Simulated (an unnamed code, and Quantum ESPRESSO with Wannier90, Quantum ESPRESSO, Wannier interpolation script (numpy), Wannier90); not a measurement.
## Do two codes agree on the Hall response of 1T CrTe2 monolayer?

The same cell of 1T CrTe2 monolayer goes through two programs. Which numbers are robust?

Main program and level: unnamed code, and Quantum ESPRESSO with Wannier90; PBE, plane waves, spinors with spin–orbit coupling; Wannier interpolation.

This is a report of a sequence of runs, with most program output left out.

## (1) The starting structure

The cell holds 3 atoms: 1 Cr and 2 Te. Cell: a = 3.800 Å, b = 3.800 Å, c = 16.200 Å, α = 90.0°, β = 90.0°, γ = 120.0°. own sheet built from covalent radii, 13 A of vacuum; start for a relaxation. Vacuum lies along c.

 

## (2) Coarse relaxation

The built sheet is only a guess, so atoms and in-plane cell are relaxed first, cheaply: no spin–orbit coupling and a coarse mesh. The height of the cell is held.

Contents of input.yaml:

```yaml
crystal:
  lattice:
    - [3.80044, 0.0, 0.0]
    - [-1.90022, 3.291278, 0.0]
    - [0.0, 0.0, 16.2]
  atoms:
    - { symbol: Cr, position: [0.0, 0.0, 0.5], spin: 3.0 }
    - { symbol: Te, position: [0.33333333, 0.66666667, 0.59866131] }
    - { symbol: Te, position: [0.66666667, 0.33333333, 0.40133869] }
magnetization:
  spin_polarized: true
kpoints:
  mp_grid: { grid: [5, 5, 1] }
scf:
  occupations: { method: fermi_dirac, width: 0.05 }
  max_iter: 100
hamiltonian:
  xc: pbe
relax:
  adjacent_minimum: "off"
  f_tol: 0.05
  max_steps: 40
  cell: { fix: [c, alpha, beta] }
```

Run with:

```
$ dft run input.yaml --threads 4 --pin off --max-ram 10240MiB --backend cpu --events-out ev --progress --plain --runs-dir out
```

It took 6.5 s on 4 threads of Arm Neoverse V1, shared host; peak memory 0.53 GiB; 23 s of CPU time.

The steps of the relaxation:

```csv
step,energy less that of the first step (eV),largest force component (eV/Å),pressure (GPa),volume (Å³)
1,0.0000,0.0559,-0.38,202.63
2,-0.0209,0.0915,-0.20,194.00
3,-0.0219,0.0419,0.10,193.39
4,-0.0222,0.0001,0.00,193.75
5*,-0.0215,0.0000,0.00,193.75
```

Relaxation steps marked * repeat the geometry before them on a plane-wave basis chosen anew for their cell, so energy and pressure can jump there.

The run keeps the 12 symmetry operations that it works with, so distortions that break them were not tested.

| cell as run | before | after | change |
| --- | --- | --- | --- |
| a (Å) | 3.800 | 3.716 | -2.2 % |
| b (Å) | 3.800 | 3.716 | -2.2 % |

The atoms that moved most (Å, along periodic axes as changes of fractional coordinates times the final cell, across vacuum about the mean position):

```csv
atom,dx,dy,dz,length
Te3,0.000,0.000,-0.054,0.054
Te2,0.000,0.000,0.054,0.054
```

The relaxed structure:

```xyz
3
Lattice="3.7162 0.0000 0.0000 -1.8581 3.2183 0.0000 0.0000 0.0000 16.2000" Properties=species:S:1:pos:R:3
Cr    0.0000    0.0000    8.1000
Te    0.0000    2.1456    9.7518
Te    1.8581    1.0728    6.4482
```

## (3) Relaxation

A finer mesh and a tighter force limit carry the relaxation on; a new start also renews the basis for the changed cell.

input.yaml, the sections that differ from step 2:

```yaml
crystal:
  lattice:
    - [3.7162214472, 0.0, 0.0]
    - [-1.8581107236, 3.2183421794, 0.0]
    - [0.0, 0.0, 16.2]
  atoms:
    - { symbol: Cr, position: [0.0, 0.0, 0.5], spin: 3.0 }
    - { symbol: Te, position: [0.3333333333, 0.6666666667, 0.6019652137] }
    - { symbol: Te, position: [0.6666666667, 0.3333333333, 0.3980347863] }
kpoints:
  mp_grid: { grid: [7, 7, 1] }
relax:
  adjacent_minimum: "off"
  f_tol: 0.01
  max_steps: 60
  cell: { fix: [c, alpha, beta] }
# magnetization, scf, hamiltonian: as in step 2
```

Elapsed: 7.3 s, on 4 threads; peak memory 0.55 GiB; 26 s of CPU time.

Relaxation path:

```
step  energy less that of the first step (eV)  largest force component (eV/Å)  pressure (GPa)  volume (Å³)
   1                                   0.0000                          0.0633           -0.15       193.75
   2                                   0.0002                          0.0811            0.14       193.48
   3                                  -0.0006                          0.0007            0.00       193.33
  4*                                  -0.0006                          0.0007            0.00       193.33
```

Relaxation steps marked * repeat the geometry before them on a plane-wave basis chosen anew for their cell, so energy and pressure can jump there. Relaxation step 2 was tried and not accepted.

The run keeps the 12 symmetry operations that it works with, so distortions that break them were not tested.

| cell as run | before | after | change |
| --- | --- | --- | --- |
| a (Å) | 3.716 | 3.712 | -0.1 % |
| b (Å) | 3.716 | 3.712 | -0.1 % |

The relaxed structure:

```xyz
3
Lattice="3.7121 0.0000 0.0000 -1.8561 3.2148 0.0000 0.0000 0.0000 16.2000" Properties=species:S:1:pos:R:3
Cr    0.0000    0.0000    8.1000
Te    0.0000    2.1432    9.7453
Te    1.8561    1.0716    6.4547
```

The net moment goes from 2.60 to 2.33 μB between the two meshes, so the state isn't converged in the mesh.

The relaxations use PAW potentials, the runs below norm-conserving ones.

## (4) SCF on spinors, the unnamed code

Anomalous and spin Hall currents need spin–orbit coupling here, so the states are spinors from the start. The run fixes the density and the energy scale for the windows of the Wannier step. With the coupling on, the direction of the moments lowers the symmetry and decides which components may be finite. A path through the zone is solved too, as a test for the model.

Starting order: parallel moments, majority spin along (0.00, 0.00, 1.00).

Contents of input.yaml:

```yaml
crystal:
  lattice:
    - [3.7121362395, 0.0, 0.0]
    - [-1.8560681197, 3.2148042857, 0.0]
    - [0.0, 0.0, 16.2]
  atoms:
    - { symbol: Cr, position: [0.0, 0.0, 0.5], spin: 3.0, spin_axis: [0.0, 0.0, 1.0] }
    - { symbol: Te, position: [0.3333333333, 0.6666666667, 0.6015587613] }
    - { symbol: Te, position: [0.6666666667, 0.3333333333, 0.3984412387] }
kpoints:
  mp_grid: { grid: [7, 7, 1] }
  band_path:
    path:
      - [0.0, 0.0, 0.0]
      - [0.5, 0.0, 0.0]
      - [0.3333333333, 0.3333333333, 0.0]
      - [0.0, 0.0, 0.0]
    npoints: 15
scf:
  occupations: { method: fermi_dirac, width: 0.05 }
  n_extra_bands: 12
  max_iter: 120
hamiltonian:
  xc: pbe
  pseudopotentials: { kind: nc_fr }
magnetization:
  noncollinear: true
  spin_orbit: true
basis:
  ecutwfc: 1020.0
output:
  write_bands: true
  eigenvalues: true
checkpoint:
  write: ck
```

Wall time 2.3 min (4 threads); peak memory 3 GiB; 9 min of CPU time.

Numbers from this step:

```
Fermi energy  : 1.076 eV
magnetization : 2.395 μB
```

The run ends ferromagnetic, in the typed pattern.

The cutoff lies under the one recommended for these potentials, to save time; total energies need not be converged at it.

## (5) Topological invariants

The run restarts from the converged density, follows the filled states over planes of the zone, and reads parities where the symmetry of the state allows it.

input.yaml, the sections that differ from step 4:

```yaml
kpoints:
  mp_grid: { grid: [7, 7, 1] }
checkpoint:
  read: ck
output:
  topological_invariants: true
# crystal, scf, hamiltonian, magnetization, basis: as in step 4
```

Elapsed: 2 min, on 4 threads; peak memory 2.6 GiB; 7.4 min of CPU time.

Planes of the zone:

```
normal   place                         result
    b3  centre  bands touch or are unresolved
```

The lowest 46 bands and the next ones touch, or come too close for this mesh to tell, so no index of the whole zone is read.

## (6) Wannier functions

The dense sums are done on a tight-binding model made from this coarse mesh. The frozen window covers the Fermi energy, where the model has to be best; the outer window reaches high to give the trial orbitals states to project on.

Trial orbitals: Cr 4s, Cr 3d, Te 5s and Te 5p (28 spinor functions). The windows are counted from the Fermi energy of the run before: outer to 10.9 eV above it, frozen to 3.0 eV.

Changes to input.yaml since step 5:

```diff
@@ -25,3 +25,12 @@
   read: ck
+  post_process_only: true
 output:
-  topological_invariants: true
+  wannier:
+    kmesh: [4, 4, 1]
+    projections:
+      - { species: Cr, l: s, shell: 4 }
+      - { species: Cr, l: d, shell: 3 }
+      - { species: Te, l: s, shell: 5 }
+      - { species: Te, l: p, shell: 5 }
+    seedname: w
+    disentanglement: { window: [-11.14, 11.94], frozen_window: [-11.14, 4.08] }
```

Wall time 97 s (4 threads); peak memory 2.3 GiB; 6.4 min of CPU time.

The run warns that some states missed the solver's threshold; the test on the path below shows whether that reached the model.

The run wrote the overlaps, projections and energies for the next step.

## (7) Interpolation on dense meshes

The Berry curvature peaks sharply where spin–orbit coupling splits states near the Fermi energy, so the sum is repeated on finer meshes, and a temperature smooths the occupation step.

A script picks the subspace from the projections, lowers the spread by a short descent, and takes spin and orbital operators from the orthonormalised projections. Pairs of states closer than 0.02 eV are damped in the spin and orbital sums (the key broadening serves the optics alone). Meshes are rounded to multiples of the Wannier mesh, and the results are averaged over the point group, which imposes its zeros and equalities. The tops of the windows are set anew from the energies on the Wannier mesh. The cell holds 16.2 Å along the normal, vacuum included. Logs give S/cm of that cell; tables and results give the sheet's conductance, and components with a current or field along the normal have no meaning. The axis is that of the majority spin, which the programs print as a positive magnetization.

Contents of berry.in:

```
seed = w
model = projections
fermi_energy = 1.07606
temperature = 100
threads = 4
electrons = 18
moments = 0.000 0.000 2.514  -0.000 0.000 -0.120  -0.000 -0.000 -0.120
meshes = 52 52 1  108 108 1  164 164 1
reduce_mesh = true
outer_window = -11.14 11.60
frozen_window = -11.14 4.08
subspace_iterations = 15
spread_steps = 150
start = atomic
broadening = 0.1
plane = -0.5 -0.5 -0.0  1 0 0  0 1 0
plane_points = 61
node_window = 0.2
node_mesh = 14
tight_binding_limit = true
bands_file = bands.tsv
path = 0 0 0  0.5 -0 -0  0.33333333 0.33333333 -0  0 0 0
check_window = 1.5
```

Run with:

```
$ python berry.py berry.in
```

It took 8.1 s on 4 threads; peak memory 0.14 GiB.

The model follows the run's bands within 1.5 eV of the Fermi energy to 31 meV r.m.s. and 179 meV at worst, inside the 50 and 400 meV that were set as limits.

On the meshes from coarse to fine the Hall conductance at 100 K reads 0.276, 0.246 and 0.242 e²/h. The last step changes it by about 2 %.

On the meshes from coarse to fine the spin Hall component z:xy at 100 K reads 0.129, 0.112 and 0.111 (hbar/e) e²/h. The value is small, and the last step changes it by about 0.002.

T = 100 K, mesh [164, 164, 1]. Table of anomalous Hall conductivity, xy by shift of the Fermi energy, zero at the neutral filling:

```
shift of the Fermi energy (eV)  anomalous Hall conductivity, xy (e²/h)
                         -1.50                                   0.126
                         -1.40                                   0.557
                         -1.30                                    2.14
                         -1.20                                    4.11
                         -1.10                                    4.24
                         -1.00                                  -0.213
                         -0.90                                   -2.28
                         -0.80                                   -0.39
                         -0.65                                   0.135
                         -0.55                                  -0.009
                         -0.45                                  -0.685
                         -0.35                                  -0.056
                         -0.25                                   0.518
                         -0.15                                   0.482
                         -0.05                                    0.32
                          0.00                                   0.242
                          0.05                                   0.199
                          0.15                                   0.218
                          0.25                                   0.176
                          0.35                                    0.24
                          0.45                                   0.136
                          0.55                                   0.284
                          0.65                                   0.212
                          0.80                                   0.035
                          0.90                                  -0.103
                          1.00                                  -0.286
                          1.10                                  -0.759
                          1.20                                  -0.631
                          1.30                                  -0.695
                          1.40                                  -0.754
                          1.50                                  -0.832
```

T = 100 K, mesh [164, 164, 1]. Spin Hall conductivity, z:xy against shift of the Fermi energy, zero at the neutral filling:

```
shift of the Fermi energy (eV)  spin Hall conductivity, z:xy ((hbar/e) e²/h)
                         -1.50                                         0.084
                         -1.40                                        -0.184
                         -1.35                                        -0.531
                         -1.25                                         0.006
                         -1.20                                         0.586
                         -1.10                                          1.13
                         -1.00                                          0.92
                         -0.95                                         0.047
                         -0.85                                        -0.378
                         -0.75                                         0.424
                         -0.70                                          0.51
                         -0.60                                        -0.558
                         -0.55                                         0.095
                         -0.45                                         0.344
                         -0.35                                         0.552
                         -0.30                                         0.492
                         -0.20                                          0.25
                         -0.10                                         0.202
                         -0.05                                         0.158
                          0.00                                         0.111
                          0.05                                         0.076
                          0.10                                         0.056
                          0.20                                         0.047
                          0.30                                         0.095
                          0.35                                         0.183
                          0.45                                         0.298
                          0.55                                         0.303
                          0.60                                         0.293
                          0.70                                         0.273
                          0.75                                         0.259
                          0.85                                         0.217
                          0.95                                         0.146
                          1.00                                         0.097
                          1.10                                        -0.078
                          1.20                                        -0.019
                          1.25                                         -0.03
                          1.35                                        -0.087
                          1.40                                        -0.122
                          1.50                                        -0.171
```

## (8) SCF on spinors, Quantum ESPRESSO

The second program starts from the same cell and the same pattern of moments (typed as fractions of the valence charge, somewhat larger).

Starting order: parallel moments, majority spin along (0.00, 0.00, 1.00).

Contents of scf.in:

```
&control
  calculation = 'scf', prefix = 'w', outdir = './tmp', pseudo_dir = './pseudo'
/
&system
  ibrav = 0, nat = 3, ntyp = 2
  ecutwfc = 80
  occupations = 'smearing', smearing = 'fd', degauss = 0.003675
  nbnd = 59
  noncolin = .true., lspinorb = .true.
  starting_magnetization(1) = 0.321, angle1(1) = 0.0000, angle2(1) = 0.0000
/
&electrons
  conv_thr = 1e-09, mixing_beta = 0.7, mixing_mode = 'plain', electron_maxstep = 100
/
CELL_PARAMETERS angstrom
 3.71213624 0.00000000 -0.00000000
 -1.85606812 3.21480429 -0.00000000
 -0.00000000 -0.00000000 16.20000000
ATOMIC_SPECIES
 Cr 1.0 Cr.upf
 Te 1.0 Te.upf
ATOMIC_POSITIONS crystal
 Cr 0.00000000 0.00000000 0.50000000
 Te 0.33333333 0.66666667 0.60155876
 Te 0.66666667 0.33333333 0.39844124
K_POINTS automatic
 9 9 1 0 0 0
```

Run with:

```
$ OMP_NUM_THREADS=1 mpirun -n 4 pw.x -nk 4 -in scf.in > scf.out
```

Read from the output:

| Property | Result |
| --- | --- |
| Fermi energy | 1.124 eV |
| magnetization | 0, 0, 2.56 μB |
| absolute magnetization | 3.52 μB |

The run ends ferromagnetic, in the typed pattern.

## (9) States on the Wannier mesh

This interface needs every point of a uniform mesh, without symmetry, and many empty states for the outer window.

Contents of nscf.in:

```
&control
  calculation = 'nscf', prefix = 'w', outdir = './tmp', pseudo_dir = './pseudo', verbosity = 'low'
/
&system
  ibrav = 0, nat = 3, ntyp = 2
  ecutwfc = 80
  occupations = 'smearing', smearing = 'fd', degauss = 0.003675
  nbnd = 122
  noncolin = .true., lspinorb = .true.
  starting_magnetization(1) = 0.321, angle1(1) = 0.0000, angle2(1) = 0.0000
  nosym = .true., noinv = .true.
/
&electrons
  conv_thr = 1e-09, mixing_beta = 0.7, mixing_mode = 'plain', electron_maxstep = 100, diago_full_acc = .true.
/
CELL_PARAMETERS angstrom
 3.71213624 0.00000000 -0.00000000
 -1.85606812 3.21480429 -0.00000000
 -0.00000000 -0.00000000 16.20000000
ATOMIC_SPECIES
 Cr 1.0 Cr.upf
 Te 1.0 Te.upf
ATOMIC_POSITIONS crystal
 Cr 0.00000000 0.00000000 0.50000000
 Te 0.33333333 0.66666667 0.60155876
 Te 0.66666667 0.33333333 0.39844124
K_POINTS crystal
16
 0.0000000000 0.0000000000 0.0000000000 0.06250000
 0.0000000000 0.2500000000 0.0000000000 0.06250000
 0.0000000000 0.5000000000 0.0000000000 0.06250000
 ... (the rest of the uniform mesh)
```

Run with:

```
$ OMP_NUM_THREADS=1 mpirun -n 4 pw.x -nk 4 -in nscf.in > nscf.out
```

Hardware: 4 MPI ranks.

## (10) The interface to Wannier90

Overlaps between neighbouring points give spreads and the position operator; the spin matrices serve the spin current.

Contents of pw2wan.in:

```
&inputpp
  outdir = './tmp', prefix = 'w', seedname = 'w'
  write_mmn = .true., write_amn = .true., write_spn = .true., spn_formatted = .true.
/
```

Run with:

```
$ OMP_NUM_THREADS=1 mpirun -n 4 pw2wannier90.x -in pw2wan.in > pw2wannier90.out
```

[end of part 1 of 2]

[Logs and program files are shortened in this print: banners, set-up blocks, solver, clock and traceback lines can be left out without a mark of their own.]

[Logs are printed without paths, hosts, clocks, repeated set-up lines and the standing remarks that a program may print on its own settings, such as how far it seeks lower states.]

[Hosts, paths, dates, database ids (printed as entryN), source tags and the programs' standing remarks are cut or masked in the printed files.]

[Where a cell is said to come from a database of computed structures, the database is the Materials Project.]

[Lattice constants of own cells that a recipe calls measured were typed without a cited source.]

[This study's Quantum ESPRESSO runs used version 7.5.]
